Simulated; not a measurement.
## RbH (model cell, started as wurtzite): phonon inputs changed

Wanted: the effect of changed and faulty phonon settings on RbH (model cell, started as wurtzite).

Main program and level: unnamed code; DFT PBEsol, scalar-relativistic, plane waves, PAW; PAW set soft_1.

The structure was built from a prototype and need not be the compound's stable phase.

### 1. The structure

It takes space group P6_3/mmc (No. 194, hexagonal). Conventional cell: a = 4.955 Å, b = 4.955 Å, c = 5.890 Å, α = 90.00°, β = 90.00°, γ = 120.00°. Rb has 5 H at 2.86 to 2.95 Å nearest. H has 5 Rb at 2.86 to 2.95 Å nearest. Farther neighbours are not listed.

### 2. Linear response at the zone centre

The cell comes from relaxations at this level that are not shown. The zone centre comes first: it holds the modes that light can see, as far as symmetry allows. The response to a homogeneous field gives the Born charges and the dielectric tensor, and its change with displacement the Raman tensors.

Input file input.yaml:

```yaml
crystal:
  lattice:
    - [4.9549762209, 0.0, 0.0]
    - [-2.4774881105, 4.2911352825, 0.0]
    - [0.0, 0.0, 5.8896700421]
  atoms:
    - { symbol: Rb, position: [0.3333333333, 0.6666666667, -0.0624519206] }
    - { symbol: Rb, position: [0.6666666667, 0.3333333333, 0.4375480794] }
    - { symbol: H, position: [0.3333333333, 0.6666666667, 0.4374519206] }
    - { symbol: H, position: [0.6666666667, 0.3333333333, 0.9374519206] }
kpoints:
  mp_grid: { grid: [6, 6, 4] }
hamiltonian:
  xc: pbesol
  pseudopotentials: { kind: paw, paw: { folder: soft_1 }, xc_functional: pbe }
scf:
  occupations: { method: fixed }
output:
  eigenvalues: true
phonons:
  method: dfpt
  dielectric: true
  rigid_motions: translations
  raman: true
```

Command:

```bash
> dft run input.yaml --threads 4 --pin off --max-ram 10240MiB --backend cpu --events-out ev --progress --plain --runs-dir out
```

Numbers of over 12 decimals in the logs are rounded to 6 here.

The log of the run:

```text
Engine: dft, x86_64-unknown-linux-gnu
Pseudopotentials: kind: paw
Pseudopotential: Rb, paw, valence charge 9, recommended cutoff 420 eV (normal), soft_1/Rb.paw
Pseudopotential: H, paw, valence charge 1, recommended cutoff 420 eV (normal), soft_1/H.paw
Functional definition: PBEsol
  exchange = pbesol_x
  correlation = pbesol_c
Crystal: 4 atoms, lattice volume = 125.229 Å³
Basis set: ecut = 420 eV, 2449 PW (Γ), exchange–correlation on 72×72×80 points (8 copies of the dense FFT grid, shifted against one another)
Bands: 14, of which v1, the nominal top of the filled ones, is band 10 counted from 1 (9 counted from 0)
Symmetry: 12 space group operations
k-points: 47 of 144 (irreducible under 2 space group operations, time reversal used)
Non-local potential: Rb, projectors of the file, l = 0: 3, l = 1: 2, l = 2: 2
Non-local potential: H, projectors of the file, l = 0: 2, l = 1: 1
PAW form: soft (Blöchl's): semilocal exchange-correlation on the pseudo side does not see the compensation charge
PAW frozen core: Rb, regenerated for the run's functional, and the local potential with it (the file was generated under x = pbe(κ = 0.804, μ = 0.219515), c = pbe(β = 0.066725))
PAW one-centre angular grid: Rb, 110 points (default); XC on 64 Gauss nodes
PAW one-centre angular grid: H, 110 points (default); XC on 64 Gauss nodes
Initial density: superposition of atomic densities (chi_scale 0.1, normalization cell, long waves kept (reshape's long-wave potential 0.00 eV rms))
Initial wavefunctions: pseudopotential atomic-orbital guess
Functional: x = pbesol(κ = 0.804, μ = 0.123457), c = pbesol(β = 0.046)
SCF iter   1: F=—  HF=-6466.862070 eV  |F-HF|=—  |Δ(HF+E_count)|=         —  Δρ=3.71e-2  dr2=3.03e0  ethr=3.10e-3  ⟨swp⟩=5.4  Hψ=3175  notcnv=0  defer=90
preconditioner: auto → Resta (q_TF=auto, 2.010 Å⁻¹)  ε∞=2.2  [insulator: Δε(μ)=4.380 eV  Ē_g=12.274 eV  n_scr=20 (ndim 8)  ℏωp=13.3 eV  f_vac=0.000  ε∞_Penn≈2.2]
SCF iter   2: F=—  HF=-6465.908306 eV  |F-HF|=—  |Δ(HF+E_count)|=   9.54e-1  Δρ=1.22e-2  dr2=5.00e-1  ethr=3.10e-3  ⟨swp⟩=2.0  Hψ=1229  notcnv=0  defer=90
SCF iter   3: F=—  HF=-6465.810022 eV  |F-HF|=—  |Δ(HF+E_count)|=   9.83e-2  Δρ=4.35e-3  dr2=2.65e-2  ethr=2.50e-3  ⟨swp⟩=2.0  Hψ=1216  notcnv=0  defer=92
SCF iter   4: F=—  HF=-6465.833478 eV  |F-HF|=—  |Δ(HF+E_count)|=   2.35e-2  Δρ=6.51e-4  dr2=1.39e-3  ethr=1.33e-4  ⟨swp⟩=3.0  Hψ=941  notcnv=0  defer=92
SCF iter   5: F=—  HF=-6465.836120 eV  |F-HF|=—  |Δ(HF+E_count)|=   2.64e-3  Δρ=1.49e-4  dr2=3.68e-5  ethr=6.95e-6  ⟨swp⟩=4.1  Hψ=1236  notcnv=0  defer=93
SCF iter   6: F=—  HF=-6465.836229 eV  |F-HF|=—  |Δ(HF+E_count)|=   1.09e-4  Δρ=2.84e-5  dr2=1.20e-6  ethr=1.84e-7  ⟨swp⟩=2.7  Hψ=1181  notcnv=0  defer=93
SCF iter   7: F=—  HF=-6465.836228 eV  |F-HF|=—  |Δ(HF+E_count)|=   1.08e-6  Δρ=3.96e-6  dr2=2.04e-8  ethr=6.02e-9  ⟨swp⟩=2.0  Hψ=1128  notcnv=0  defer=57
SCF iter   8: F=—  HF=-6465.836228 eV  |F-HF|=—  |Δ(HF+E_count)|=   1.30e-7  Δρ=1.05e-6  dr2=2.39e-9  ethr=1.02e-10  ⟨swp⟩=2.0  Hψ=1034  notcnv=0  defer=57
SCF iter   9: F=-6465.836228 eV  HF=-6465.836228 eV  |F-HF|=5.46e-11  |Δ(HF+E_count)|=   7.89e-9  Δρ=1.78e-7  dr2=4.85e-11  ethr=1.00e-12  ⟨swp⟩=9.3  Hψ=5527  notcnv=0
SCF 1 converged in 9 iterations: F = -6465.836228 eV  dr2 = 4.85e-11
  greatest PAW one-centre occupation: 0.974 electrons in one spin orbital (limit 2), on the Rb atom at site 1 (counted from 0), in its partial waves of l = 0
DFPT response loops at Γ: preconditioner auto → none (the input reference at scf.mixing.eps_inf says where Resta's filter doesn't serve); β = 0.50; Broyden in place of MSR1
── the response to a field inside a basis, on 8×8×6 k-points: an SCF that follows is theirs, and a resumed run solves both again ──
Bands: 11, of which v1, the nominal top of the filled ones, is band 10 counted from 1 (9 counted from 0)
k-points: 60 of 384 (irreducible under 4 space group operations, time reversal used)
Initial density: handed on by an earlier stage of this run
Initial wavefunctions: pseudopotential atomic-orbital guess (no wavefunctions were taken with the density)
Eigensolver: Dense (60 Hₖ)
SCF iter   1: F=—  HF=-6465.835103 eV  |F-HF|=—  |Δ(HF+E_count)|=         —  Δρ=1.09e-4  dr2=2.99e-6  ethr=1.00e-1
preconditioner: auto → Resta (q_TF=auto, 2.010 Å⁻¹)  ε∞=2.4  [insulator: Δε(μ)=3.201 eV  Ē_g=11.241 eV  n_scr=20 (ndim 8)  ℏωp=13.3 eV  f_vac=0.164  ε∞_Penn≈2.4]
SCF iter   2: F=—  HF=-6465.835106 eV  |F-HF|=—  |Δ(HF+E_count)|=   3.19e-6  Δρ=5.54e-5  dr2=7.63e-7  ethr=1.49e-8
SCF iter   3: F=—  HF=-6465.835107 eV  |F-HF|=—  |Δ(HF+E_count)|=   1.35e-6  Δρ=3.59e-6  dr2=7.13e-9  ethr=3.81e-9
SCF iter   4: F=—  HF=-6465.835107 eV  |F-HF|=—  |Δ(HF+E_count)|=   8.73e-9  Δρ=3.41e-7  dr2=1.32e-10  ethr=3.56e-11
SCF iter   5: F=-6465.835107 eV  HF=-6465.835107 eV  |F-HF|=1.82e-11  |Δ(HF+E_count)|=  2.82e-10  Δρ=7.16e-8  dr2=7.86e-12  ethr=1.00e-12
SCF 1 converged in 5 iterations: F = -6465.835107 eV  dr2 = 7.86e-12
DFPT response loops at Γ: mixed as the last ones told, above
DFPT response loops at Γ: mixed as the last ones told, above
SCF converged after 9 iterations
Free energy (F): -6465.836228 eV
Harris-Foulkes:  -6465.836228 eV  (|F-HF|=5.46e-11)
Internal energy: -6465.836228 eV  (E = F + TS)
E sigma→0 (E₀):  -6465.836228 eV
Fermi energy:    1.400008 eV
--- Per-component energies (eV) ---
  E_band       = -199.480654
  E_kinetic    = 387.012858
  E_local      = -1270.955280  (includes V_loc(G=0)·N_el)
  E_nonlocal   = 379.416867
  E_hartree    = 334.213155
  E_xc         = -262.650735
  E_vxc        = -279.422067  (∫ρ·V_xc dr)
  E_paw        = -5148.009257  (= ΣΔE_a)
  E_vpaw       = -83.957619  (= ΣTr[D̂ρ^β])
  E_aug_tail   = -0.001689  (compensation charges beyond the density's cutoff)
  E_ewald      = -885.109490
  E_core_change = 0.247343  (= ΣΔE_core)
  E_smearing   = -0.000000  (= −TS)
  E_closure    = 0.000000  (closes the sum)
  Σ components = -6465.836228   (vs F -6465.836228, Δ=0.00e0)
--- Band table (eV; the first three rows and the last of 47) ---
  k-point 0: bands = [... 6 lower, -8.6130, -8.4915, -0.2460, 0.8564, 6.4309, 6.9735, 6.9735, 7.0306]
  k-point 1: bands = [... 6 lower, -8.6361, -8.5785, 0.0589, 0.8915, 6.4005, 6.4571, 6.7618, 6.7618]
  k-point 2: bands = [... 6 lower, -8.6917, -8.6917, 0.6534, 0.6534, 6.1550, 6.1550, 6.8052, 6.8052]
  k-point 46: bands = [... 6 lower, -8.6466, -8.5586, 0.9558, 1.2350, 4.7398, 5.4909, 6.7196, 6.8256]
--- Phonons (Γ-DFPT): 4 representative perturbations + reference, on 47 of 144 k-points (Σ response iterations 12) ---
  k mesh reduced under 2 symmetry operations, with k and −k counted as one. Each operation leaves every solved perturbation unchanged. A smaller set is not considered because the run solves the response to a homogeneous field
  ASR residual: 8.725e-5 → 0.000e0 eV/Å²; symmetrization residual: 3.979e-7 eV/Å²
  ASR residual per site (eV/Å²): 8.73e-5 8.73e-5 4.32e-5 4.32e-5
  Γ frequencies (cm⁻¹): 0.00 0.00 0.00 54.74 54.74 86.37 440.42 513.16 513.16 524.16 524.16 567.83
  ε∞ (high-frequency dielectric tensor):
        2.501248    -0.000000    -0.000000
       -0.000000     2.501248    -0.000000
       -0.000000    -0.000000     2.609907
  ε⁰ (static dielectric tensor: ions relaxed, cell fixed):
        5.031582    -0.000000    -0.000000
       -0.000000     5.031582    -0.000000
       -0.000000    -0.000000     6.934316
  ε⁰ − ε∞ (ionic part):
        2.530334    -0.000000    -0.000000
       -0.000000     2.530334     0.000000
       -0.000000     0.000000     4.324409
  softest optical mode at Γ: 54.74 cm⁻¹; the repairs (sum rule, projections) moved no ω² at Γ by more than (3.60 cm⁻¹)²
  Born effective charges Z* (e; rows j = field, columns β = displacement):
    site 0:
         0.91907   -0.00000   -0.00000
        -0.00000    0.91907   -0.00000
        -0.00000   -0.00000    1.03120
    site 1:
         0.91907   -0.00000   -0.00000
        -0.00000    0.91907   -0.00000
        -0.00000   -0.00000    1.03120
    site 2:
        -0.91907    0.00000    0.00000
         0.00000   -0.91907    0.00000
         0.00000    0.00000   -1.03120
    site 3:
        -0.91907    0.00000    0.00000
         0.00000   -0.91907    0.00000
         0.00000    0.00000   -1.03120
  Z* charge neutrality: 1.204e-3 e pre-enforcement
  solved inside a basis spanned on kpoints, on 8×8×6 k-points: ε∞ is read to err by 5.3e-3, Z* by 9.8e-3 e (field_mesh: kpoints solves on kpoints); Z* is corrected for what the basis lacks
  Raman tensors (in the event stream and the table raman_tensors.tsv): an entry may err by 9.1e-3 Å², one of the second-order susceptibility by 3.9e-4 pm/V (basis, points and sum rule); their sum over the sites missed zero by 5.495e-5 Å² ahead of its enforcement
  optical modes at Γ without the LO–TO term, one row a degenerate level:
      ω (cm⁻¹)  modes    IR ((D/Å)²/amu)  static Raman (Å⁴/amu)  depolarisation
         54.74      2             0.0000                 0.3495           0.750
         86.37      1             0.0000                 0.0000               —
        440.42      1            49.2503                 0.0001               —
        513.16      2            78.2439                 0.0000               —
        524.16      2             0.0000                59.9923           0.750
        567.83      1             0.0000                 0.0000               —
  optical modes at Γ + LO–TO along q̂ = [1.0000, 0.0000, 0.0000]:
      ω (cm⁻¹)  modes    IR ((D/Å)²/amu)  static Raman (Å⁴/amu)  depolarisation
         54.74      2             0.0000                 0.3495           0.750
         86.37      1             0.0000                 0.0000               —
        440.42      1            49.2503                 0.0001               —
        513.16      1            39.1219                 0.0000               —
        524.16      2             0.0000                59.9923           0.750
        567.83      1             0.0000                 0.0000               —
        727.82      1            39.1219                 0.0000               —
  optical modes at Γ + LO–TO along q̂ = [0.0000, 1.0000, 0.0000]:
      ω (cm⁻¹)  modes    IR ((D/Å)²/amu)  static Raman (Å⁴/amu)  depolarisation
         54.74      2             0.0000                 0.3495           0.750
         86.37      1             0.0000                 0.0000               —
        440.42      1            49.2503                 0.0001               —
        513.16      1            39.1219                 0.0000               —
        524.16      2             0.0000                59.9923           0.750
        567.83      1             0.0000                 0.0000               —
        727.82      1            39.1219                 0.0000               —
  optical modes at Γ + LO–TO along q̂ = [0.0000, 0.0000, 1.0000]:
      ω (cm⁻¹)  modes    IR ((D/Å)²/amu)  static Raman (Å⁴/amu)  depolarisation
         54.74      2             0.0000                 0.3495           0.750
         86.37      1             0.0000                 0.0000               —
        513.16      2            78.2439                 0.0000               —
        524.16      2             0.0000                59.9923           0.750
        567.83      1             0.0000                 0.0000               —
        717.89      1            49.2503                 0.0000               —
```

Elapsed: 60 s, on 4 threads of Intel Xeon Platinum 8375C at 2.90GHz (Ice Lake), shared host; peak memory 1.4 GiB; 3.8 min of CPU time.

Numbers from this step:

```yaml
gap_on_the_k_mesh: 3.152 eV
volume_per_atom: 31.31 Å³
sum_rule_residual_before_enforcement: 8.73e-5 eV/Å²
miss_of_the_charge_sum_rule: 0.001204 e
estimated_error_of_the_dielectric_tensor: 0.005288
estimated_error_of_the_born_charges: 0.009823 e
point_group: 6mm
highest_optical_mode_at_the_zone_centre_no_lo_to_term: 567.8 cm⁻¹
lowest_optical_zone_centre_mode: 54.74 cm⁻¹
mean_high_frequency_dielectric_constant: 2.537
largest_born_charge_third_of_the_trace: 0.9565 e
mean_static_dielectric_constant: 5.666
top_of_the_zone_centre_spectrum_with_the_field: 727.8 cm⁻¹
```

Without the LO-TO term. Patterns of degenerate modes are one choice out of their space. Modes at Γ, with each element's share of the kinetic energy:

| mode | frequency (cm⁻¹) | symmetry | Rb % | H % |
| --- | --- | --- | --- | --- |
| 1 | 0.0 | acoustic | 99 | 1 |
| 2 | 0.0 | acoustic | 99 | 1 |
| 3 | 0.0 | acoustic | 99 | 1 |
| 4 | 54.7 | E2 | 99 | 1 |
| 5 | 54.7 | E2 | 99 | 1 |
| 6 | 86.4 | B1 | 100 | 0 |
| 7 | 440.4 | A1 | 1 | 99 |
| 8 | 513.2 | E1 | 1 | 99 |
| 9 | 513.2 | E1 | 1 | 99 |
| 10 | 524.2 | E2 | 1 | 99 |
| 11 | 524.2 | E2 | 1 | 99 |
| 12 | 567.8 | B1 | 0 | 100 |

Displacements in mode 4 (54.7 cm⁻¹), the largest set to 1:
```
Rb1 -1.00  0.13  0.00
Rb2  1.00 -0.13  0.00
H3   0.67 -0.09  0.00
H4  -0.67  0.09  0.00
```

Displacements in mode 12 (567.8 cm⁻¹), the largest set to 1:
```
Rb1  0.00  0.00  0.00
Rb2  0.00  0.00  0.00
H3   0.00  0.00  1.00
H4   0.00  0.00 -1.00
```

Before it was imposed, the acoustic sum rule was missed by 8.7e-5 eV/Å² and the charge sum rule by 0.0012 e. Small misses are needed for a sound result but don't prove that mesh and cutoff are converged. The lowest optical mode is real, 54.7 cm⁻¹.

(Part 1 of 3 ends here.)

[Logs are printed without paths, hosts, clocks, repeated set-up lines and the standing remarks that a program may print on its own settings, such as how far it seeks lower states.]

[Hosts, paths, dates, database ids (printed as entryN), source tags and the programs' standing remarks are cut or masked in the printed files.]
